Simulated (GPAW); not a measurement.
Records of electronic-structure calculations.

### Work function of Nb2CS2 MXene monolayer at several levels

The cell holds 5 atoms: 2 S, 2 Nb and 1 C. Its edges and angles: a = 3.277 Å, b = 3.277 Å, c = 21.655 Å, α = 90.0°, β = 90.0°, γ = 120.0°. Vacuum lies along c.

```xyz
5
Lattice="3.2774 0.0000 0.0000 -1.6387 2.8383 0.0000 0.0000 0.0000 21.6549" Properties=species:S:1:pos:R:3
S     0.0000    1.8922    8.0000
Nb    1.6387    0.9461    9.6365
C     0.0000    0.0000   10.8274
Nb    0.0000    1.8922   12.0184
S     1.6387    0.9461   13.6549
```

* method: GPAW, PAW setups; slab in vacuum (and 2 further levels or steps)
* program: GPAW 26.7.0
* settings of one run: mode pw, cutoff 500 eV, PBE, k mesh (12, 12), fermi-dirac smearing, smearing width 0.05 eV, nbands 160, dipole on, probe 5.8 Å, vac 8 Å
* cost: 10 runs, 27 min in all on 1 thread of Arm Neoverse V2, shared host (the runs of this entry)
* notes: The layer’s cell and atoms come from the relaxation; spin-orbit coupling and temperature are left out.
* work function, upper and lower face: 5.574 and 5.566 eV
* dipole along the normal: -4.5e-4 e Å

With plane waves and PBE the work function is 5.57 eV on the upper face and 5.57 eV on the lower. Over the sound runs of the table the upper face's work function spans 5.481 (revPBE) to 5.972 eV (vdW-DF2).

[Logs are printed without paths, hosts, clocks, repeated set-up lines and the standing remarks that a program may print on its own settings, such as how far it seeks lower states.]

[Hosts, paths, dates, database ids (printed as entryN), source tags and the programs' standing remarks are cut or masked in the printed files.]
